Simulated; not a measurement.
**Quasiparticle gap of MoSSe/MoSSe (bilayer of trigonal-prismatic sheets)**

Aim: the quasiparticle gap of MoSSe/MoSSe (bilayer of trigonal-prismatic sheets), starting from PBE.

Program: an electronic-structure code. Level of theory: PBE, then G0W0 on it, plane waves, PAW. Results are calculated unless marked as measured.

### 1. Set-up

The cell holds 6 atoms: 2 Mo, 2 S and 2 Se. Cell: a = 3.217 Å, b = 3.217 Å, c = 41.900 Å, α = 90.0°, β = 90.0°, γ = 120.0°. Regions: layer 1 (MoSSe), 3 atoms (1 Mo, 1 S and 1 Se); layer 2 (MoSSe), 3 atoms (1 Mo, 1 S and 1 Se). Vacuum lies along c.

Coordinates:

```cif
data_structure
_symmetry_space_group_name_H-M 'P 1'
_symmetry_Int_Tables_number 1
_cell_length_a 3.2168
_cell_length_b 3.2168
_cell_length_c 41.9000
_cell_angle_alpha 90.000
_cell_angle_beta 90.000
_cell_angle_gamma 120.000
_cell_volume 375.49
loop_
_atom_site_label
_atom_site_type_symbol
_atom_site_fract_x
_atom_site_fract_y
_atom_site_fract_z
_atom_site_occupancy
Mo1 Mo 0.33333 0.66667 0.42950 1
S2 S 0.66667 0.33333 0.46600 1
Se3 Se 0.66667 0.33333 0.38871 1
Mo4 Mo 0.66667 0.33333 0.57052 1
S5 S 0.00000 0.00000 0.53399 1
Se6 Se 0.00000 0.00000 0.61129 1
```

The structure was relaxed with PBE-D3(BJ). The runs that relaxed it are not among those shown. The Coulomb interaction is cut off across the vacuum.

### 2. The PBE band structure

Levels along a band path and on the mesh show where this functional puts the band edges.

This step: DFT, PBE, plane waves, PAW; PAW set soft_1.

The input, input.yaml:

```yaml
crystal:
  lattice:
    - [3.216814335, 0.0, 0.0]
    - [-1.6084071675, 2.7858429333, 0.0]
    - [0.0, 0.0, 41.9]
  atoms:
    - { symbol: Mo, position: [0.3333333333, 0.6666666667, 0.4295012401] }
    - { symbol: S, position: [0.6666666667, 0.3333333333, 0.4660014567] }
    - { symbol: Se, position: [0.6666666667, 0.3333333333, 0.388706206] }
    - { symbol: Mo, position: [0.6666666667, 0.3333333333, 0.5705244243] }
    - { symbol: S, position: [0.0, 0.0, 0.5339944824] }
    - { symbol: Se, position: [0.0, 0.0, 0.611293794] }
  periodic: [true, true, false]
kpoints:
  mp_grid: { grid: [9, 9, 1] }
  band_path:
    path:
      - [0, 0, 0]
      - [0.5, 0, 0]
      - [0.3333333333333, 0.3333333333333, 0]
      - [0, 0, 0]
    npoints: 10
hamiltonian:
  xc: pbe
  pseudopotentials: { kind: paw, paw: { folder: soft_1 } }
scf:
  occupations: { method: fermi_dirac, width: 0.02 }
  n_extra_bands: 6
output:
  eigenvalues: true
  write_density: true
  write_potential: true
  elf: true
  volumetric_format: npy
```

Started as:

```
> dft run input.yaml --threads 4 --pin off --max-ram 17510MiB --backend cpu --events-out ev --progress --plain --runs-dir out
```

Numbers of over 12 decimals in the logs are rounded to 6 here.

Output:

```text
scf.n_extra_bands = 6 over 36 filled bands (N_el = 72.0): the run solves 42 bands
Engine: dft, x86_64-unknown-linux-gnu
Pseudopotentials: kind: paw
Pseudopotential: Mo, paw, valence charge 14, recommended cutoff 420 eV (normal), soft_1/Mo.paw
Pseudopotential: S, paw, valence charge 6, recommended cutoff 420 eV (normal), soft_1/S.paw
Pseudopotential: Se, paw, valence charge 16, recommended cutoff 420 eV (normal), soft_1/Se.paw
Functional definition: PBE
  parameter kappa = 0.804
  parameter beta = 0.066725
  exchange = pbe_x(kappa = kappa, mu = beta*pi^2/3)
  correlation = pbe_c(beta = beta)
Crystal: 6 atoms, lattice volume = 375.489 Å³
Basis set: ecut = 420 eV, 7461 PW (Γ)
Bands: 42, of which v1, the nominal top of the filled ones, is band 36 counted from 1 (35 counted from 0)
Symmetry: 6 space group operations
Space group: P3m1 (ITA 156), of the structure as read, at distance tolerance 7.2e-5 Å
k-points: 12 of 81 (time reversal used)
Non-local potential: Mo, projectors of the file, l = 0: 3, l = 1: 2, l = 2: 2, l = 3: 1
Non-local potential: S, projectors of the file, l = 0: 2, l = 1: 2, l = 2: 1
Non-local potential: Se, projectors of the file, l = 0: 2, l = 1: 2, l = 2: 3, l = 3: 1
PAW form: soft (Blöchl's): semilocal exchange-correlation on the pseudo side does not see the compensation charge
PAW one-centre angular grid: Mo, 590 points (default); XC on 64 Gauss nodes
PAW one-centre angular grid: S, 110 points (default); XC on 64 Gauss nodes
PAW one-centre angular grid: Se, 590 points (default); XC on 64 Gauss nodes
Initial density: superposition of atomic densities (neutral atoms: chi_scale 0, normalization atom)
Initial wavefunctions: pseudopotential atomic-orbital guess
Functional: x = pbe(κ = 0.804, μ = 0.219515), c = pbe(β = 0.066725)
SCF iter   1: F=—  HF=-22661.415648 eV  |F-HF|=—  |Δ(HF+E_count)|=         —  Δρ=4.31e-2  dr2=1.09e1  ethr=3.10e-3  ⟨swp⟩=16.8  Hψ=3322  notcnv=0
preconditioner: auto → Resta (q_TF=auto, 2.072 Å⁻¹)  ε∞=2.9  [insulator: Δε(μ)=1.163 eV  Ē_g=8.350 eV  σ=0.020 eV  W_gap=1.00  n_scr=26 (ndim 8)  ℏωp=11.5 eV  f_vac=0.686  D(μ)=0.00/eV (n_scr^D=0)  ε∞_Penn≈2.9  vacuum switching on, ρ_ref=5.1e-3 e/Å³]
SCF iter   2: F=—  HF=-22660.067595 eV  |F-HF|=—  |Δ(HF+E_count)|=    1.35e0  Δρ=2.62e-2  dr2=8.19e0  ethr=3.10e-3  ⟨swp⟩=4.6  Hψ=1396  notcnv=0  defer=20
preconditioner: auto → LDOS  [insulator: Δε(μ)=0.150 eV  Ē_g=7.324 eV  σ=0.020 eV  W_gap=0.95  n_scr=26 (ndim 8)  ℏωp=11.5 eV  f_vac=0.686  D(μ)=0.08/eV (n_scr^D=2)  ε∞_Penn≈3.5  β→1.0]
SCF iter   3: F=—  HF=-22659.389264 eV  |F-HF|=—  |Δ(HF+E_count)|=   6.78e-1  Δρ=1.33e-2  dr2=2.86e0  ethr=3.10e-3  ⟨swp⟩=4.8  Hψ=1153  notcnv=0  defer=13
SCF iter   4: F=—  HF=-22659.086518 eV  |F-HF|=—  |Δ(HF+E_count)|=   3.03e-1  Δρ=6.06e-3  dr2=1.17e0  ethr=3.10e-3  ⟨swp⟩=3.0  Hψ=761  notcnv=0  defer=19
SCF iter   5: F=—  HF=-22658.998811 eV  |F-HF|=—  |Δ(HF+E_count)|=   8.77e-2  Δρ=3.34e-3  dr2=1.82e-1  ethr=1.62e-3  ⟨swp⟩=3.8  Hψ=907  notcnv=0  defer=19
SCF iter   6: F=—  HF=-22658.989105 eV  |F-HF|=—  |Δ(HF+E_count)|=   9.71e-3  Δρ=1.31e-3  dr2=3.27e-2  ethr=2.53e-4  ⟨swp⟩=2.9  Hψ=786  notcnv=0  defer=19
SCF iter   7: F=—  HF=-22658.987140 eV  |F-HF|=—  |Δ(HF+E_count)|=   1.96e-3  Δρ=3.99e-4  dr2=2.68e-3  ethr=4.54e-5  ⟨swp⟩=3.3  Hψ=830  notcnv=0  defer=19
SCF iter   8: F=—  HF=-22658.987043 eV  |F-HF|=—  |Δ(HF+E_count)|=   9.75e-5  Δρ=2.43e-4  dr2=2.35e-4  ethr=3.72e-6  ⟨swp⟩=3.1  Hψ=939  notcnv=0  defer=19
SCF iter   9: F=—  HF=-22658.987046 eV  |F-HF|=—  |Δ(HF+E_count)|=   3.38e-6  Δρ=1.16e-4  dr2=1.07e-4  ethr=3.27e-7  ⟨swp⟩=3.3  Hψ=1000  notcnv=0  defer=19
SCF iter  10: F=—  HF=-22658.987039 eV  |F-HF|=—  |Δ(HF+E_count)|=   7.12e-6  Δρ=4.93e-5  dr2=9.86e-6  ethr=1.49e-7  ⟨swp⟩=3.1  Hψ=756  notcnv=0  defer=17
SCF iter  11: F=—  HF=-22658.987047 eV  |F-HF|=—  |Δ(HF+E_count)|=   8.48e-6  Δρ=1.77e-5  dr2=9.96e-7  ethr=1.37e-8  ⟨swp⟩=2.9  Hψ=907  notcnv=0  defer=17
SCF iter  12: F=—  HF=-22658.987048 eV  |F-HF|=—  |Δ(HF+E_count)|=   2.83e-7  Δρ=6.90e-6  dr2=3.19e-7  ethr=1.38e-9  ⟨swp⟩=3.5  Hψ=1153  notcnv=0  defer=17
SCF iter  13: F=-22658.987048 eV  HF=-22658.987048 eV  |F-HF|=5.59e-8  |Δ(HF+E_count)|=   4.45e-8  Δρ=3.20e-6  dr2=7.31e-8  ethr=1.39e-10  ⟨swp⟩=13.7  Hψ=2243  notcnv=0
SCF 1 converged in 13 iterations: F = -22658.987048 eV  dr2 = 7.31e-8
  greatest PAW one-centre occupation: 1.000 electrons in one spin orbital (limit 2), on the Se atom at site 5 (counted from 0), in its partial waves of l = 2
NSCF: frozen V_eff on 31 k-points
WARN: The output density's exchange-correlation potential varies sharply where the density is thin. Do not read a vacuum level from v_tot or v_xc, or from such a field of the output density. On a cell that repeats whose density bears no net charge and no dipole along the vacuum's axis use v_es (v_loc + v_h of the components); under efield.dipole_correction with no amplitude use v_es + v_field, which holds any externa [...]
SCF converged after 13 iterations
Free energy (F): -22658.987048 eV
Harris-Foulkes:  -22658.987048 eV  (|F-HF|=5.59e-8)
Internal energy: -22658.987048 eV  (E = F + TS)
E sigma→0 (E₀):  -22658.987048 eV
Fermi energy:    -4.068515 eV
--- Per-component energies (eV) ---
  E_band       = -2166.789043
  E_kinetic    = 1279.733924
  E_local      = -335611.614710  (includes V_loc(G=0)·N_el)
  E_nonlocal   = -343.113308
  E_hartree    = 167005.053903
  E_xc         = -702.077836
  E_vxc        = -787.853135  (∫ρ·V_xc dr)
  E_paw        = -11900.406423  (= ΣΔE_a)
  E_vpaw       = -714.005852  (= ΣTr[D̂ρ^β])
  E_aug_tail   = -0.000640  (compensation charges beyond the density's cutoff)
  E_ewald      = 157613.438043
  E_smearing   = -0.000000  (= −TS)
  E_closure    = 0.000000  (closes the sum)
  Σ components = -22658.987048   (vs F -22658.987048, Δ=0.00e0)
--- Band table (eV; the first three rows and the last of 12) ---
  k-point 0: bands = [... 32 lower, -6.3436, -6.3436, -5.6480, -4.4853, -2.4625, -2.4625, -2.2991, -2.2991, ... 2 higher]
  k-point 1: bands = [... 32 lower, -6.3807, -6.2601, -5.6574, -4.8196, -2.7510, -2.6733, -2.5769, -2.4471, ... 2 higher]
  k-point 2: bands = [... 32 lower, -6.6666, -6.4761, -5.9157, -5.6167, -3.3936, -3.1625, -2.8538, -2.6752, ... 2 higher]
  k-point 11: bands = [... 32 lower, -7.4746, -7.2850, -5.2901, -5.1937, -3.6187, -3.5316, -2.5088, -2.4665, ... 2 higher]
```

It took 19 s on 4 threads of Intel Xeon Platinum 8375C at 2.90GHz (Ice Lake), shared host; peak memory 0.87 GiB.

In the SCF lines HF is the Harris–Foulkes energy and dr2 the Hartree energy of the density residual, in eV; the loop may stop once dr2 is under the threshold and the program's other checks hold. Hψ counts applications of the Hamiltonian.

This step gave:

```
filled bands                    : 36
gap                             : 0.8312 eV
valence top at                  : Γ
conduction bottom at            : k = (0.167, 0.167, 0.000)
least direct gap                : 1.575 eV
cell height                     : 41.90 Å
thickness between outer atoms   : 9.326 Å
ionisation potential (top face) : 4.439 eV
electron affinity (top face)    : 3.608 eV
```

Over mesh and path the gap is 0.831 eV, from k = Γ to k = (0.167, 0.167, 0.000). The least direct gap found is 1.575 eV, at k = (0.333, 0.333, 0.000). On the 9×9×1 mesh alone the same run gives 0.867 eV, so that mesh misses an edge of PBE: 0.867 − 0.831 = +0.036 eV. The program's warnings for this run: xc potential rough in thin density.

The electronic bands at the labelled points (eV, zero at the top of the highest nominally filled band):

```tsv
point	band 33	band 34	band 35	band 36	band 37	band 38	band 39	band 40
Γ	-1.86	-1.86	-1.16	0.00	2.02	2.02	2.19	2.19
halfway	-2.09	-2.09	-1.55	-1.30	1.06	1.32	1.54	1.71
M	-1.53	-1.49	-1.38	-1.32	1.38	1.47	1.76	1.89
halfway	-2.73	-2.59	-1.06	-0.93	1.26	1.34	2.03	2.16
K	-2.99	-2.80	-0.80	-0.71	0.87	0.95	1.98	2.02
halfway	-1.99	-1.88	-1.42	-1.32	0.83	1.09	1.55	1.65
Γ	-1.86	-1.86	-1.16	0.00	2.02	2.02	2.19	2.19
```

Valence density in the ca plane at fractional y = 0.333, with atoms of S and Se and Mo within 0.2 Å of it. It is the smooth field of the valence electrons, not physical close to the nuclei.

Values in e/Å³, 5 rows by 16 columns, each cell a mean:
```
 0  0  0  0  0  0  1  3  0  0  1  0  0  0  2  1
 0  0  0  0  0  0  2 21  1  1  1  1  0  0  5  3
 0  0  0  0  0  0  1  3  0  0  1  0  0  0  2  2
 0  0  0  0  0  0  0  0  0  0  0  0  0  0  0  0
 0  0  0  0  0  0  0  0  0  0  0  0  0  0  0  0
```
Columns run along c (16.0 Å, from fractional 0.22 to 0.60 of the cell), rows up along a (3.2 Å). Atoms in or near the plane, at fractional coordinates: S at (0.47, 0.67), Se at (0.39, 0.67), Mo at (0.57, 0.67).

Electrostatic potential energy in the ca plane at fractional y = 0.333, with atoms of S and Se and Mo within 0.2 Å of it. With pseudopotentials it is smooth inside the atoms' cores, unlike the true potential.

Values in eV, 5 rows by 16 columns, each cell a mean:
```
-15  -7 -21 -22  -1  -3 -18 -40 -11  -3  -1   0   0   0   0   0
-14  -5 -34 -35  -2  -1 -28 -50 -17  -2   0   0   0   0   0   0
-15  -7 -22 -23  -1  -2 -18 -41 -11  -3  -1   0   0   0   0   0
 -7 -17  -7  -3  -1  -7  -8  -9  -9  -9  -1   0   0   0   0   0
 -7 -17  -7  -2  -1  -8  -8  -8 -10 -10  -1   0   0   0   0   0
```
Columns run along c (16.0 Å, from fractional 0.40 to 0.78 of the cell; values clipped at the 3rd and 97th percentile), rows up along a (3.2 Å). Atoms in or near the plane, at fractional coordinates: S at (0.47, 0.67), Mo at (0.57, 0.67).

### 3. One-shot GW

G0W0 replaces the xc potential by a self-energy built once from the orbitals of the start. Levels are corrected in the window of bands that the input names, at points of the mesh.

This step: G0W0 on PBE, plane waves, PAW; PAW set soft_1.

input.yaml, the sections that differ from step 2:

```yaml
kpoints:
  mp_grid: { grid: [6, 6, 1] }
scf:
  occupations: { method: fixed }
  convergence: { dr2_threshold: 1.0e-10 }
gw:
  n_empty_bands: 553
  ecut_chi: 75.0
  qp_bands: [v2, c2]
  qp_kpoints: band_edges
  screening: { model: contour_deformation }
# crystal, hamiltonian: as in step 2
# output: removed
```

Output:

```text
[...]
Crystal: 6 atoms, lattice volume = 375.489 Å³
Basis set: ecut = 420 eV, 7461 PW (Γ)
Bands: 44, of which v1, the nominal top of the filled ones, is band 36 counted from 1 (35 counted from 0)
Symmetry: 6 space group operations
[...]
k-points: 7 of 36 (time reversal used)
[...]
SCF iter   1: F=—  HF=-22661.407584 eV  |F-HF|=—  |Δ(HF+E_count)|=         —  Δρ=4.31e-2  dr2=1.09e1  ethr=3.10e-3  ⟨swp⟩=7.0  Hψ=1484  notcnv=0  defer=37
[...]
SCF iter  18: F=-22658.986133 eV  HF=-22658.986133 eV  |F-HF|=2.91e-11  |Δ(HF+E_count)|=  5.82e-11  Δρ=6.17e-8  dr2=3.43e-11  ethr=1.00e-12  ⟨swp⟩=2.6  Hψ=949  notcnv=0
SCF 1 converged in 18 iterations: F = -22658.986133 eV  dr2 = 3.43e-11
[...]
NSCF: frozen V_eff on 7 k-points
G₀W₀ screening: q 1/7
[... further progress lines ...]
SCF converged after 18 iterations
Free energy (F): -22658.986133 eV
[...]
Internal energy: -22658.986133 eV  (E = F + TS)
E sigma→0 (E₀):  -22658.986133 eV
Fermi energy:    -4.486327 eV
[...]
--- Band table (eV; the first three rows and the last of 7) ---
  k-point 0: bands = [... 32 lower, -6.3440, -6.3440, -5.6485, -4.4863, -2.4629, -2.4629, -2.2996, -2.2996, ... 4 higher]
  k-point 1: bands = [... 32 lower, -6.4763, -6.3161, -5.7320, -5.2059, -3.1532, -3.0136, -2.6809, -2.6370, ... 4 higher]
  k-point 2: bands = [... 32 lower, -6.3378, -6.2744, -6.2307, -6.0478, -3.2676, -3.1213, -3.0107, -2.9829, ... 4 higher]
  k-point 6: bands = [... 32 lower, -7.4745, -7.2857, -5.2887, -5.1931, -3.6187, -3.5324, -2.5085, -2.4667, ... 4 higher]
--- G₀W₀: contour deformation, 7 samples at zero and on the imaginary axis and 1 off it, 36 q-points, 553 empty bands' worth ---
  eigenvalues of the whole cell's RPA ε∞ on this k-mesh (on a slab, of 1 + 4πα/V) = 1.2528, 5.6063, 5.6063; static W/v taken at q = 0 is 0.337181
  gw.qp_kpoints: band_edges: 6 of 7 stored k-points solved, in 1 pass; an edge of the gap read off the rows below is read off those points alone
    valence top: of the k-points left out ik 3 came nearest to being solved in a further pass, in band 35 (counted from 1, as in the quasiparticle table): it holds the edge there only if its correction is more favourable than any solved in that band by at least 1.331 eV; those differ by 0.219 eV
    conduction bottom: of the k-points left out ik 3 came nearest to being solved in a further pass, in band 37 (counted from 1, as in the quasiparticle table): it holds the edge there only if its correction is more favourable than any solved in that band by at least 0.548 eV; those differ by 0.161 eV
    ik  band        ε_KS         Σx   Σc(E_QP)       V_xc       Z   E_QP_lin       E_QP  E_QP is
     0    35     -5.6485   -18.6642     1.0346   -17.6519  0.7157    -5.6261    -5.6261  root
     0    36     -4.4863   -19.3299     0.7745   -18.6183  0.7276    -4.4234    -4.4233  root
     0    37     -2.4629   -13.8705    -3.9789   -18.4607  0.7213    -1.8401    -1.8516  root
     0    38     -2.4629   -13.8705    -3.9789   -18.4607  0.7213    -1.8401    -1.8516  root
     1    35     -5.7320   -19.1335     1.1384   -18.0425  0.7156    -5.6847    -5.6846  root
     1    36     -5.2059   -19.1064     1.1169   -18.0159  0.7247    -5.1796    -5.1796  root
     1    37     -3.1532   -13.3456    -3.7328   -17.6004  0.7294    -2.6232    -2.6312  root
     1    38     -3.0136   -13.5353    -3.8079   -17.9091  0.7305    -2.4379    -2.4479  root
     2    35     -6.2307   -19.2884     1.7916   -17.3870  0.7234    -6.3408    -6.3405  root
     2    36     -6.0478   -18.7934     1.4471   -17.3211  0.7159    -6.0731    -6.0731  root
     2    37     -3.2676   -14.1406    -4.0013   -18.7327  0.7208    -2.6659    -2.6767  root
     2    38     -3.1213   -15.3427    -4.0011   -20.0058  0.7152    -2.4454    -2.4594  root
     4    35     -5.9055   -19.3810     1.4302   -17.9557  0.7179    -5.9006    -5.9006  root
     4    36     -5.8029   -19.4043     1.4505   -17.9550  0.7179    -5.8018    -5.8018  root
     4    37     -3.6536   -13.4757    -3.5851   -17.5775  0.7320    -3.1302    -3.1369  root
     4    38     -3.3934   -13.8243    -3.7340   -18.1330  0.7296    -2.8097    -2.8188  root
     5    35     -5.6918   -18.9875     1.0285   -17.9884  0.7216    -5.6624    -5.6624  root
     5    36     -5.5749   -19.0753     1.0286   -18.0824  0.7220    -5.5392    -5.5392  root
     5    37     -3.2679   -15.0537    -3.8971   -19.5718  0.7177    -2.6349    -2.6468  root
     5    38     -3.0876   -15.3160    -3.9801   -19.9424  0.7142    -2.4268    -2.4414  root
     6    35     -5.2887   -19.1005     0.5482   -18.6618  0.7224    -5.1795    -5.1792  root
     6    36     -5.1931   -19.1241     0.5439   -18.6933  0.7225    -5.0802    -5.0800  root
     6    37     -3.6187   -16.0216    -3.7545   -20.4543  0.7172    -2.9275    -2.9406  root
     6    38     -3.5324   -16.0296    -3.7498   -20.4578  0.7171    -2.8409    -2.8540  root
```

The job ended after 9.6 min (4 threads; peak memory 6.9 GiB; 34 min of CPU time).

This step gave:

```
bands summed                                    : 589
plane waves in the screening matrix             : 539
q-points in the mesh                            : 36
G0W0 gap over the corrected points              : 1.286 eV
k of the valence top                            : 0, 0, 0
k of the conduction bottom                      : 0.1667, 0.1667, 0
starting gap on the mesh                        : 0.8328 eV
Z at the valence top                            : 0.7276
Z at the conduction bottom                      : 0.7320
least direct G0W0 gap over the corrected points : 2.139 eV
```

Over 6 of 7 irreducible mesh points the G0W0 gap is 1.286 eV, from k = Γ to k = (0.167, 0.167, 0.000). The PBE gap of this run on the mesh is 0.833 eV. The two states that bound the G0W0 gap lie that far apart at the start, so the correction of the gap is 1.286 − 0.833 = +0.453 eV. The start of this run differs from the step before in mesh (9×9×1 and 6×6×1).

Labels follow the order of the start: v1 is the top filled band, c1 the lowest empty one; levels that stay degenerate share a row, the window can cut a multiplet, doubted levels are not marked in this list, bands outside the window were not corrected, and the list may be a part of the corrected levels. The levels before and after the correction (eV, zero at the valence-band top of each column):

```tsv
	conduction bottom	valence top
Kohn-Sham	0.83	0.00
G0W0	1.29	0.00
```

```tsv
	level	occupation	energy (eV)
Kohn-Sham	Γ v2	2	-1.162
Kohn-Sham	Γ v1	2	0.000
Kohn-Sham	Γ c1-c2	0	2.023
Kohn-Sham	(0.167 0.167 0) v2	2	-1.419
Kohn-Sham	(0.167 0.167 0) v1	2	-1.317
Kohn-Sham	(0.167 0.167 0) c1	0	0.833
Kohn-Sham	(0.167 0.167 0) c2	0	1.093
G0W0	Γ v2	2	-1.203
G0W0	Γ v1	2	0.000
G0W0	Γ c1-c2	0	2.572
G0W0	(0.167 0.167 0) v2	2	-1.477
G0W0	(0.167 0.167 0) v1	2	-1.378
G0W0	(0.167 0.167 0) c1	0	1.286
G0W0	(0.167 0.167 0) c2	0	1.605
```

The parts of the quasiparticle energy for the two states that bound the G0W0 gap, in eV on the run's own scale (QP = start + Σx + Σc − Vxc, with Σc at the quasiparticle energy):

```tsv
edge	k	band	start	Σx	Σc	Vxc	Z	QP
valence top	Γ	36	−4.486	−19.330	0.774	−18.618	0.728	−4.423
conduction bottom	(0.167, 0.167, 0.000)	37	−3.654	−13.476	−3.585	−17.578	0.732	−3.137
```

(Part 1 of 2 ends here.)

[Paths, hosts, dates, memory and timing lines, banners, echoed tables and standing remarks are left out of the program output.]

[Logs are printed without paths, hosts, clocks, repeated set-up lines and the standing remarks that a program may print on its own settings, such as how far it seeks lower states.]

[Runs of the session that timed out or met a known fault of the program may be left out.]

[Cells called generated may have been cut or substituted from an entry of the Crystallography Open Database or the Materials Project.]

[Hosts, paths, dates, database ids (printed as entryN), source tags and the programs' standing remarks are cut or masked in the printed files.]
